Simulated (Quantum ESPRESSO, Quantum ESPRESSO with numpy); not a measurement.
# Band extrema and thermoelectric coefficients of GaAs (4H polytype, cell built by hand), part 6 of 6

Aim: where do the bands of GaAs (4H polytype, cell built by hand) have their extrema, how heavy are electrons and holes, and what Seebeck coefficient follows?

Quantum ESPRESSO 7.5; DFT PBEsol, scalar-relativistic, plane waves, GBRV ultrasoft pseudopotentials.

So far, gap on the ground-state mesh (eV): step 2 (a first look on a coarse mesh) 0.465; step 3 (relaxation) 0.452. The relaxed cell has a = 3.992, c = 13.099 Å (conventional setting).

**7. Curvature at the band edges**

Central differences along 13 directions give the curvature at each extremum. Two step lengths are used, which the caption names.

File bands.in:

```
 &control
  verbosity = 'high'
    calculation='bands',
    prefix='x',
    outdir='./tmp',
    pseudo_dir='./pseudo',
 /
 &system
  nbnd = 62
    ibrav=0,
    nat=8,
    ntyp=2,
    ecutwfc=45.0,
    ecutrho=270.0,
    occupations='fixed',
 /
 &electrons
  diago_full_acc = .true.
  diago_thr_init = 1.0d-9
    conv_thr=1.0d-12,
    mixing_beta=0.7,
    electron_maxstep=100,
 /
ATOMIC_SPECIES
 Ga     69.7230  Ga.upf
 As     74.9216  As.upf
CELL_PARAMETERS angstrom
     3.992317418    0.000000000    0.000000000
    -1.996158709    3.457448304    0.000000000
     0.000000000    0.000000000   13.099255631
ATOMIC_POSITIONS crystal
 Ga     0.666666667   0.333333333  -0.000123255
 Ga     0.000000000   0.000000000   0.250368500
 Ga     0.333333333   0.666666667   0.499876745
 Ga     0.000000000   0.000000000   0.750368500
 As     0.666666667   0.333333333   0.187761857
 As     0.000000000   0.000000000   0.436992898
 As     0.333333333   0.666666667   0.687761857
 As     0.000000000   0.000000000   0.936992898
K_POINTS crystal
 159
   0.000000000  0.000000000  0.000000000 1
   0.005083176 -0.002541588  0.000000000 1
   0.000000000  0.004402160  0.000000000 1
   0.000000000  0.000000000  0.016678490 1
   0.003594349  0.001315623  0.000000000 1
   0.003594349 -0.004909971  0.000000000 1
   0.003594349 -0.001797174  0.011793474 1
   0.003594349 -0.001797174 -0.011793474 1
      [... 151 more points cut here ...]
```

Launch:

```
OMP_NUM_THREADS=1 mpirun -n 4 pw.x -nk 4 -in bands.in > bands.out
```

Output:

```text
[banner, memory and clock lines left out]
Program PWSCF v.7.5

     Atomic positions and unit cell read from directory:
     ./tmp/x.save/

     Message from routine setup:
     using ibrav=0 with symmetry is DISCOURAGED, use correct ibrav instead

     G-vector sticks info

     bravais-lattice index     =            0
     lattice parameter (alat)  =       7.5444  a.u.
     unit-cell volume          =    1220.1802 (a.u.)^3
     number of atoms/cell      =            8
     number of atomic types    =            2
     number of electrons       =        96.00
     number of Kohn-Sham states=           62
     kinetic-energy cutoff     =      45.0000  Ry
     charge density cutoff     =     270.0000  Ry
     Exchange-correlation= SLA  PW   PSX  PSC
                           (   1   4  10   8   0   0   0)

     celldm(1)=   7.544387  celldm(2)=   0.000000  celldm(3)=   0.000000
     celldm(4)=   0.000000  celldm(5)=   0.000000  celldm(6)=   0.000000

     crystal axes: (cart. coord. in units of alat)
               a(1) = (   1.000000   0.000000   0.000000 )
               a(2) = (  -0.500000   0.866025   0.000000 )
               a(3) = (   0.000000   0.000000   3.281116 )

     reciprocal axes: (cart. coord. in units 2 pi/alat)
               b(1) = (  1.000000  0.577350 -0.000000 )
               b(2) = (  0.000000  1.154701  0.000000 )
               b(3) = (  0.000000 -0.000000  0.304774 )

     PseudoPot. # 1 for Ga read from file:
     ./pseudo/Ga.upf
     Pseudo is Ultrasoft + core correction, Zval = 19.0
     Using radial grid of  871 points,  6 beta functions with:
                l(1) =   0
                l(2) =   0
                l(3) =   1
                l(4) =   1
                l(5) =   2
                l(6) =   2
     Q(r) pseudized with  8 coefficients,  rinner =    1.250   1.250   1.250
                                                       1.250   1.250

     PseudoPot. # 2 for As read from file:
     ./pseudo/As.upf
     Pseudo is Ultrasoft + core correction, Zval =  5.0
     Using radial grid of  875 points,  6 beta functions with:
                l(1) =   0
                l(2) =   0
                l(3) =   1
                l(4) =   1
                l(5) =   2
                l(6) =   2
     Q(r) pseudized with  8 coefficients,  rinner =    1.300   1.300   1.300
                                                       1.300   1.300

     atomic species   valence    mass     pseudopotential
     Ga               19.00    69.72300     Ga( 1.00)
     As                5.00    74.92160     As( 1.00)

     12 Sym. Ops. (no inversion) found ( 6 have fractional translation)

   Cartesian axes

     site n.     atom                  positions (alat units)
         1        Ga     tau(   1) = (   0.5000000   0.2886751  -0.0004044  )
         2        Ga     tau(   2) = (   0.0000000   0.0000000   0.8214880  )
         3        Ga     tau(   3) = (  -0.0000000   0.5773503   1.6401535  )
         4        Ga     tau(   4) = (   0.0000000   0.0000000   2.4620459  )
         5        As     tau(   5) = (   0.5000000   0.2886751   0.6160684  )
         6        As     tau(   6) = (   0.0000000   0.0000000   1.4338243  )
         7        As     tau(   7) = (  -0.0000000   0.5773503   2.2566263  )
         8        As     tau(   8) = (   0.0000000   0.0000000   3.0743822  )

   Crystallographic axes

     site n.     atom                  positions (cryst. coord.)
         1        Ga     tau(   1) = (  0.6666667  0.3333333 -0.0001233  )
         2        Ga     tau(   2) = (  0.0000000  0.0000000  0.2503685  )
         3        Ga     tau(   3) = (  0.3333333  0.6666667  0.4998767  )
         4        Ga     tau(   4) = (  0.0000000  0.0000000  0.7503685  )
         5        As     tau(   5) = (  0.6666667  0.3333333  0.1877619  )
         6        As     tau(   6) = (  0.0000000  0.0000000  0.4369929  )
         7        As     tau(   7) = (  0.3333333  0.6666667  0.6877619  )
         8        As     tau(   8) = (  0.0000000  0.0000000  0.9369929  )

     number of k points=   159
                       cart. coord. in units 2pi/alat
        k(    1) = (   0.0000000   0.0000000   0.0000000), wk =   0.0125786
        k(    2) = (   0.0050832  -0.0000000   0.0000000), wk =   0.0125786
        k(    3) = (   0.0000000   0.0050832   0.0000000), wk =   0.0125786
        k(    4) = (   0.0000000   0.0000000   0.0050832), wk =   0.0125786
        k(    5) = (   0.0035943   0.0035943   0.0000000), wk =   0.0125786
        k(    6) = (   0.0035943  -0.0035943   0.0000000), wk =   0.0125786
        [...]

                       cryst. coord.
        k(    1) = (   0.0000000   0.0000000   0.0000000), wk =   0.0125786
        k(    2) = (   0.0050832  -0.0025416   0.0000000), wk =   0.0125786
        k(    3) = (   0.0000000   0.0044022   0.0000000), wk =   0.0125786
        k(    4) = (   0.0000000   0.0000000   0.0166785), wk =   0.0125786
        k(    5) = (   0.0035943   0.0013156   0.0000000), wk =   0.0125786
        k(    6) = (   0.0035943  -0.0049100   0.0000000), wk =   0.0125786
        [...]

     Dense  grid:    91437 G-vectors     FFT dimensions: (  40,  40, 144)

     Smooth grid:    49659 G-vectors     FFT dimensions: (  36,  36, 108)

     Dynamical RAM for                 wfc:       5.88 MB

     Dynamical RAM for     wfc (w. buffer):       5.88 MB

     Dynamical RAM for           str. fact:       2.79 MB

     Dynamical RAM for           local pot:       0.00 MB

     Dynamical RAM for          nlocal pot:      13.67 MB

     Dynamical RAM for                qrad:       2.64 MB

     Dynamical RAM for          rho,v,vnew:       9.46 MB

     Dynamical RAM for           G-vectors:       5.61 MB

     Dynamical RAM for          h,s,v(r/c):       0.70 MB

     Dynamical RAM for          <psi|beta>:       0.14 MB

     Dynamical RAM for                 psi:      11.77 MB

     Dynamical RAM for                hpsi:      11.77 MB

     Dynamical RAM for                spsi:      11.77 MB

     Dynamical RAM for      wfcinit/wfcrot:      11.86 MB

     Dynamical RAM for           addusdens:      67.32 MB

     The potential is recalculated from file :
     ./tmp/x.save/charge-density

     Starting wfcs are   64 randomized atomic wfcs

     Band Structure Calculation
     Davidson diagonalization with overlap

     Computing kpt #:     1  of    40 on this pool

     Computing kpt #:     2  of    40 on this pool

     Computing kpt #:     3  of    40 on this pool

     Computing kpt #:     4  of    40 on this pool

     Computing kpt #:     5  of    40 on this pool

     Computing kpt #:     6  of    40 on this pool

     Computing kpt #:     7  of    40 on this pool

     Computing kpt #:     8  of    40 on this pool

     Computing kpt #:     9  of    40 on this pool

     Computing kpt #:    10  of    40 on this pool

     Computing kpt #:    11  of    40 on this pool

     Computing kpt #:    12  of    40 on this pool

     Computing kpt #:    13  of    40 on this pool

     Computing kpt #:    14  of    40 on this pool

     Computing kpt #:    15  of    40 on this pool

     Computing kpt #:    16  of    40 on this pool

[...]
Computing kpt #:    33  of    40 on this pool

     Computing kpt #:    34  of    40 on this pool

     Computing kpt #:    35  of    40 on this pool

     Computing kpt #:    36  of    40 on this pool

     Computing kpt #:    37  of    40 on this pool

     Computing kpt #:    38  of    40 on this pool

     Computing kpt #:    39  of    40 on this pool

     Computing kpt #:    40  of    40 on this pool

     ethr =  1.00E-09,  avg # of iterations = 41.9

     End of band structure calculation

          k = 0.0000 0.0000 0.0000 (  6113 PWs)   bands (ev):

   -86.9811 -86.9810 -86.9810 -86.9809 -86.9809 -86.9808 -86.9808 -86.9802
   -86.9789 -86.9789 -86.9786 -86.9786  -7.6749  -7.6389  -7.6343  -7.5924
    -7.5908  -7.5908  -7.5846  -7.5846  -7.5798  -7.5798  -7.5747  -7.5747
    -7.5151  -7.5151  -7.5138  -7.5138  -7.5090  -7.5090  -7.5065  -7.5065
    -5.6106  -4.9236  -4.9093  -3.8389   0.4656   2.9399   2.9774   5.9898
     5.9898   6.4668   6.4668   6.5256   6.5256   7.1026   7.1967   7.1967
     7.6487   7.9781   8.4382   8.7428  10.7675  10.7675  10.9380  11.3449
    11.3449  11.8842  11.8842  12.1587  12.1587  12.9641

          k = 0.0051-0.0000 0.0000 (  6103 PWs)   bands (ev):

   -86.9811 -86.9810 -86.9810 -86.9809 -86.9809 -86.9808 -86.9807 -86.9802
   -86.9789 -86.9788 -86.9786 -86.9786  -7.6749  -7.6389  -7.6343  -7.5924
    -7.5909  -7.5908  -7.5846  -7.5846  -7.5798  -7.5798  -7.5746  -7.5746
    -7.5151  -7.5151  -7.5138  -7.5138  -7.5090  -7.5090  -7.5065  -7.5065
    -5.6104  -4.9234  -4.9091  -3.8387   0.4657   2.9398   2.9773   5.9870
     5.9893   6.4645   6.4664   6.5235   6.5252   7.1021   7.1878   7.1965
     7.6573   7.9806   8.4406   8.7449  10.7670  10.7679  10.9385  11.3440
    11.3457  11.8825  11.8846  12.1586  12.1599  12.9648

          k = 0.0000 0.0051 0.0000 (  6097 PWs)   bands (ev):

   -86.9811 -86.9810 -86.9810 -86.9809 -86.9809 -86.9807 -86.9807 -86.9802
   -86.9788 -86.9788 -86.9786 -86.9786  -7.6749  -7.6389  -7.6343  -7.5924
[...]
11.3457  11.8825  11.8846  12.1586  12.1599  12.9648

          k = 0.0000 0.0000 0.0051 (  6101 PWs)   bands (ev):

[...]
7.6571   7.9783   8.4373   8.7436  10.7678  10.7678  10.9380  11.3444
    11.3444  11.8845  11.8845  12.1585  12.1585  12.9203

     [... levels at further points cut ...]
          k = 0.0110-0.0110-0.0110 (  6106 PWs)   bands (ev):

   -86.9811 -86.9810 -86.9810 -86.9809 -86.9809 -86.9808 -86.9808 -86.9802
   -86.9788 -86.9788 -86.9786 -86.9786  -7.6749  -7.6399  -7.6335  -7.5924
    -7.5910  -7.5908  -7.5846  -7.5846  -7.5797  -7.5797  -7.5746  -7.5746
    -7.5151  -7.5151  -7.5138  -7.5138  -7.5091  -7.5090  -7.5066  -7.5065
    -5.6077  -4.9609  -4.8674  -3.8398   0.4709   2.8121   3.1056   5.9654
     5.9859   6.4313   6.4490   6.5207   6.5366   7.0375   7.1499   7.1929
     7.7494   8.0026   8.4562   8.7667  10.7645  10.7735  10.9428  11.3349
    11.3502  11.8693  11.8886  12.1565  12.1684  12.8485

     XML data file, pseudopotentials, collected wavefunctions
```

The job ended after 4.9 min (4 MPI ranks of Arm Neoverse V2, shared host; peak memory 0.13 GiB; 20 min of CPU time).

This step gave:

| Property | Result |
| --- | --- |
| gap | 0.452 eV |
| least direct gap at the extrema | 0.452 eV |

Principal masses from central differences at 0.008 and 0.03 1/Å; none where several bands meet, where no mass tensor could be fitted or where the gap at the point is too small for a parabola; 0.04 and 0.08 1/Å away from Γ, extrapolated to zero step, since the plane-wave count jumps with k. Band extrema:

```csv
band,point,k1,k2,k3,valleys in the zone,degeneracy,E - E_VBM (eV),direct gap there (eV),m1 (m_e),m2 (m_e),m3 (m_e),DOS mass of one valley (m_e),conductivity mass (m_e),non-parabolicity (1/eV)
conduction,Γ,0,0,0,1,1,0.452,0.452,0.0281,0.0281,0.029,0.0284,0.0284,2
conduction,M,0,-0.5,0,3,1,0.9739,2.164,0.129,0.154,0.705,0.241,0.191,-
valence,Γ,0,0,0,1,2,0,0.452,-,-,-,-,-,-
```

Cartesian directions of the cell. Directional masses, by row:

```csv
band,point,branch from the edge,offset from the edge (eV),m along 100 (m_e),m along 010 (m_e),m along 001 (m_e),m along 110 (m_e),m along 101 (m_e),m along 011 (m_e),m along 111 (m_e)
conduction,Γ,1,0,0.0281,0.0281,0.029,0.0281,0.0285,0.0285,0.0284
conduction,M,1,0,0.129,0.686,0.152,0.217,0.14,0.257,0.191
conduction,M,2,0.1166,0.218,0.802,0.228,0.342,0.223,0.341,0.293
valence,Γ,1,0,0.919,0.947,0.807,0.933,0.864,0.87,0.888
valence,Γ,2,0,0.0274,0.0274,0.807,0.0274,0.0551,0.0551,0.0415
valence,Γ,3,0.0941,0.483,0.483,0.0269,0.483,0.0492,0.0492,0.0693
```

Band alignment, in eV, zero at the valence-band maximum:

```csv
,energy (eV)
conduction Γ,0.45
conduction M,0.97
conduction M,1.09
valence Γ,0.00
valence Γ,0.00
valence Γ,-0.09
```

The refined gap is 0.452 eV, within a few meV of the value on the ground-state mesh.

**8. Transport from the interpolated bands**

The bands are interpolated by star functions and summed on a fine mesh. With rigid bands and one relaxation time τ, the Seebeck coefficient is free of τ and the conductivities scale with it.

This step: DFT PBEsol, scalar-relativistic, plane waves, GBRV ultrasoft pseudopotentials (Quantum ESPRESSO with numpy post-processing).

This step gave:

| Property | Result |
| --- | --- |
| hole density-of-states mass at 300 K | 1.12 m_e, all valleys |
| electron density-of-states mass at 300 K | 0.055 m_e, all valleys; rough where light |
| gap used | 0.452 eV |

Rigid bands, constant relaxation time; rows that the mesh does not resolve are left out; y agrees with x. Transport, by row, the first 40 of 43 rows:

```csv
T (K),"doping (cm^-3, + holes)",mu - E_VBM (eV),S x (uV/K),S z (uV/K),sigma/tau x (1/(Ω m s)),sigma/tau z (1/(Ω m s)),kappa_e/tau x (W/(m K s)),kappa_e/tau z (W/(m K s)),S² sigma/tau x (W/(m K² s)),S² sigma/tau z (W/(m K² s)),"R_H, B along z (cm³/C)",Lorenz number (1e-8 V²/K²),conductivity mass (m_e),minority/majority carriers,mean S with tau ~ 1/DOS (uV/K)
300,-1.00e21,1.235,-36.2,-40.1,1.20e20,8.73e19,8.69e14,5.86e14,1.58e11,1.41e11,-0.00605,2.36,0.258,5.30e-23,-14.8
300,-3.00e20,1.093,-56.4,-85.1,4.88e19,2.50e19,3.69e14,1.93e14,1.55e11,1.81e11,-0.0217,2.53,0.207,4.40e-20,14.1
300,-1.00e20,0.9947,-55.2,-74.1,2.29e19,8.53e18,1.91e14,8.13e13,6.95e10,4.69e10,-0.0648,2.85,0.156,5.80e-18,45.1
300,-3.00e19,0.8475,-35.8,-36.9,9.61e18,3.51e18,7.37e13,2.72e13,1.23e10,4.77e9,-0.21,2.56,0.112,5.70e-15,18.8
300,1.00e17,0.1471,690.6,706.6,4.92e15,3.73e15,2.69e10,2.16e10,2.35e9,1.86e9,92.6,1.85,0.623,2.40e-5,625.5
300,1.00e18,0.0872,492.8,508.6,4.92e16,3.74e16,2.54e11,2.08e11,1.20e10,9.68e9,9.28,1.76,0.622,2.40e-7,465.9
300,3.00e18,0.0581,398.3,414,1.48e17,1.13e17,7.68e11,6.27e11,2.35e10,1.93e10,3.08,1.76,0.621,2.60e-8,371.8
300,1.00e19,0.0243,295.3,310.7,4.96e17,3.82e17,2.62e12,2.14e12,4.33e10,3.69e10,0.918,1.79,0.615,2.10e-9,269
300,3.00e19,-0.0116,203.4,217.9,1.51e18,1.19e18,8.30e12,6.86e12,6.23e10,5.67e10,0.299,1.86,0.603,1.80e-10,177.3
300,1.00e20,-0.0691,113.4,124,5.06e18,4.35e18,3.12e13,2.66e13,6.51e10,6.69e10,0.0855,2.05,0.584,5.70e-12,85.5
300,3.00e20,-0.162,61.3,59.9,1.43e19,1.34e19,1.01e14,8.70e13,5.38e10,4.82e10,0.0298,2.3,0.604,5.20e-14,24
300,1.00e21,-0.3279,34.8,19.4,4.17e19,2.99e19,2.98e14,2.08e14,5.06e10,1.12e10,0.00985,2.36,0.745,2.60e-17,14.8
600,-1.00e21,1.223,-73.5,-75.6,1.18e20,8.15e19,1.70e15,1.00e15,6.38e11,4.65e11,-0.00603,2.31,0.266,4.00e-12,-13.9
600,-3.00e20,1.068,-102.1,-137.9,4.68e19,2.54e19,7.37e14,3.81e14,4.87e11,4.82e11,-0.0223,2.6,0.213,2.70e-10,43.1
600,-1.00e20,0.954,-106.8,-145.6,2.12e19,8.84e18,3.98e14,2.01e14,2.42e11,1.87e11,-0.0683,3.24,0.165,7.30e-9,47.8
600,-3.00e19,0.8146,-93.2,-98.1,9.00e18,3.43e18,1.71e14,8.01e13,7.81e10,3.30e10,-0.221,3.28,0.118,3.60e-7,13.2
600,-1.00e19,0.6737,-100.8,-86.3,3.93e18,1.67e18,6.28e13,2.77e13,3.99e10,1.24e10,-0.647,2.68,0.0887,1.70e-5,-17.9
600,-1.00e18,0.4656,-229.7,-213.6,5.01e17,2.54e17,6.65e12,3.18e12,2.64e10,1.16e10,-6.32,2.19,0.068,0.0092,-156.1
600,-1.00e17,0.3611,-331,-290.5,9.00e16,4.79e16,3.83e12,2.73e12,9.86e9,4.04e9,-34.6,7.59,-,0.41,-306.9
600,1.00e17,0.3146,-229.5,-118.4,4.48e16,2.60e16,6.20e12,4.48e12,2.36e9,3.65e8,-57.5,24.3,-,0.42,-379.7
600,1.00e18,0.2225,443.3,496.2,5.58e16,4.49e16,5.24e12,2.92e12,1.10e10,1.11e10,0.362,14.3,0.547,0.012,-407.1
600,3.00e18,0.1657,465.2,477.2,1.49e17,1.25e17,3.38e12,2.11e12,3.23e10,2.84e10,2.58,3.5,0.6,0.0014,-32.8
600,1.00e19,0.1016,377.3,383.1,4.90e17,4.14e17,6.01e12,4.33e12,6.97e10,6.07e10,0.881,1.96,0.607,1.20e-4,266.7
600,3.00e19,0.0395,285.9,290,1.46e18,1.25e18,1.69e13,1.25e13,1.20e11,1.05e11,0.296,1.85,0.607,1.20e-5,232.9
600,1.00e20,-0.041,190.2,189.7,4.83e18,4.22e18,5.85e13,4.29e13,1.75e11,1.52e11,0.0887,1.92,0.609,7.50e-7,140.4
600,3.00e20,-0.1438,119.6,106.9,1.38e19,1.21e19,1.82e14,1.31e14,1.97e11,1.38e11,0.0306,2.08,0.639,3.40e-8,64
600,1.00e21,-0.3198,68,40.5,4.12e19,2.84e19,5.61e14,3.60e14,1.90e11,4.66e10,0.00976,2.23,0.763,3.40e-10,27.8
900,-1.00e21,1.201,-106.2,-106.9,1.15e20,7.55e19,2.42e15,1.34e15,1.30e12,8.62e11,-0.00601,2.25,0.277,2.60e-8,1.9
900,-3.00e20,1.03,-143,-174.5,4.41e19,2.46e19,1.09e15,5.36e14,9.02e11,7.50e11,-0.0229,2.67,0.225,7.90e-7,50.6
900,-1.00e20,0.8982,-157.7,-200.7,1.92e19,8.88e18,5.85e14,2.98e14,4.77e11,3.58e11,-0.0728,3.45,0.179,1.30e-5,34.8
900,-3.00e19,0.7537,-158.7,-181.3,7.90e18,3.32e18,2.66e14,1.44e14,1.99e11,1.09e11,-0.242,3.92,0.133,2.80e-4,-9.1
900,-1.00e19,0.6213,-176.5,-174.7,3.38e18,1.47e18,1.06e14,5.74e13,1.05e11,4.49e10,-0.702,3.64,0.103,0.0046,-58.2
900,-3.00e18,0.4992,-225.2,-208.2,1.26e18,5.87e17,4.38e13,2.53e13,6.42e10,2.54e10,-2.11,4.02,-,0.069,-127.1
900,-1.00e18,0.4303,-247.1,-208.8,6.52e17,3.17e17,3.75e13,2.47e13,3.98e10,1.38e10,-4.1,6.83,-,0.35,-181.8
900,-1.00e17,0.3916,-229.8,-163.1,4.50e17,2.29e17,4.27e13,2.92e13,2.38e10,6.10e9,-5.63,11.3,-,0.9,-218.1
900,1.00e17,0.383,-219.5,-144.3,4.16e17,2.15e17,4.46e13,3.05e13,2.01e10,4.48e9,-5.95,12.7,-,0.9,-226.6
900,1.00e18,0.3468,-137.9,-24.1,3.16e17,1.78e17,5.40e13,3.55e13,6.01e9,1.03e8,-6.64,19.7,-,0.37,-261.3
900,3.00e18,0.2896,113.7,233.1,2.74e17,1.86e17,6.07e13,3.42e13,3.54e9,1.01e10,-3.76,23.6,-,0.087,-305
900,1.00e19,0.2011,362.3,382.7,5.11e17,4.13e17,3.89e13,1.98e13,6.71e10,6.04e10,0.327,7.55,0.595,0.0092,-259.2
900,3.00e19,0.1126,334.8,327.2,1.41e18,1.17e18,3.52e13,2.06e13,1.58e11,1.26e11,0.278,2.53,0.635,0.001,43
```

Mean of the diagonal. The Seebeck coefficient by p-type doping:

```csv
p-type doping (cm^-3),300 K (μV/K),600 K (μV/K),900 K (μV/K)
1.0e17,696,-192,-194
1.0e18,498,461,-100
3.0e18,404,469,154
1.0e19,300,379,369
3.0e19,208,287,332
1.0e20,117,190,240
3.0e20,60.9,115,158
1.0e21,29.7,58.8,87.2
```

Density of states against energy, zero at the valence-band maximum; read off at these points:

```csv
energy (eV),density of states (states/eV/cell)
-1.5,5.66
-1.4,5.10
-1.3,4.51
-1.2,4.41
-1.1,3.51
-1.0,3.02
-0.9,2.41
-0.8,2.05
-0.7,1.82
-0.6,1.54
-0.5,1.52
-0.4,1.14
-0.3,0.974
-0.2,0.64
-0.1,0.345
0.0,0.075
0.1,0
0.2,0
0.3,0
0.4,0
0.5,0.004
0.6,0.00700
0.7,0.0100
0.8,0.024
0.9,0.053
1.0,0.151
1.1,0.625
1.2,0.991
1.3,1.34
1.4,2.33
1.5,2.46
1.6,2.83
1.7,3.06
1.8,3.91
1.9,4.11
```

The hot, lightly doped rows show conduction by both carriers. Its onset is set by the gap, which a semilocal level does not get right.

Settings: bands on 18×18×4 points, 757 star functions (5 a point), sums on 108×108×28; no shift of the gap.

The thermal density-of-states mass of electrons, 0.055 mₑ, differs from 0.028 mₑ from the curvature and the valley count: the sum on the mesh is rough for so light a band.

**9. Summary of results**

| Property | Result |
| --- | --- |
| gap | 0.452 eV, direct |
| valence-band maximum | Γ |
| conduction-band minimum | Γ |
| electron masses (mₑ) | 0.0281, 0.0281, 0.029 |
| hole masses along [100], from the top branch down (mₑ) | 0.919, 0.0274, 0.483 |
| hole masses along [001], from the top branch down (mₑ) | 0.807, 0.807, 0.0269 |
| Seebeck coefficient at 300 K, p-type 1e19 cm⁻³ (x, y, z) | 295, 295, 311 µV/K |

In words: GaAs (4H polytype, cell built by hand) has a direct gap of 0.45 eV at this level, from Γ to Γ, with conductivity masses of 0.028 mₑ (from the curvature) for electrons and 0.62 mₑ (thermal average) for holes. The conduction valley is nearly isotropic. It turns non-parabolic quickly (2 per eV), so the mass rises with filling. The valence top is 2-fold degenerate, so holes have several branches whose masses depend on direction. At 1e20 cm⁻³ and 300 K the power factor over τ is about equal for electrons and holes. At low doping and high temperature, carriers excited across this gap cut the Seebeck coefficient and raise the Lorenz number. In a two-band k·p picture mₑ/m* = 1 + E_P/E_g, which gives a Kane energy of 15 eV: the mass scales with the gap, so a level that opens the gap makes the electrons heavier. Between 1e17 and 1e18 cm⁻³ the Seebeck coefficient of holes falls by 198 µV/K, the (k/e) ln 10 = 198 µV/K a decade of a non-degenerate gas. The Lorenz number goes from 1.85 there (1.86 for one parabolic band at constant τ) to 2.36 at 1e21 cm⁻³, near the degenerate limit of 2.44, in 1e-8 V²/K². Semilocal functionals usually give gaps that are too small, and light masses that are too light along with them. Spin–orbit coupling is left out, which can shift and split bands of the heavier elements. The cell was built by hand with ideal stacking and relaxed free-standing, without a substrate.

[Launcher and loader lines and one remark on files are left out of these logs.]

[Logs are printed without paths, hosts, clocks, repeated set-up lines and the standing remarks that a program may print on its own settings, such as how far it seeks lower states.]

[Hosts, paths, dates, database ids (printed as entryN), source tags and the programs' standing remarks are cut or masked in the printed files.]
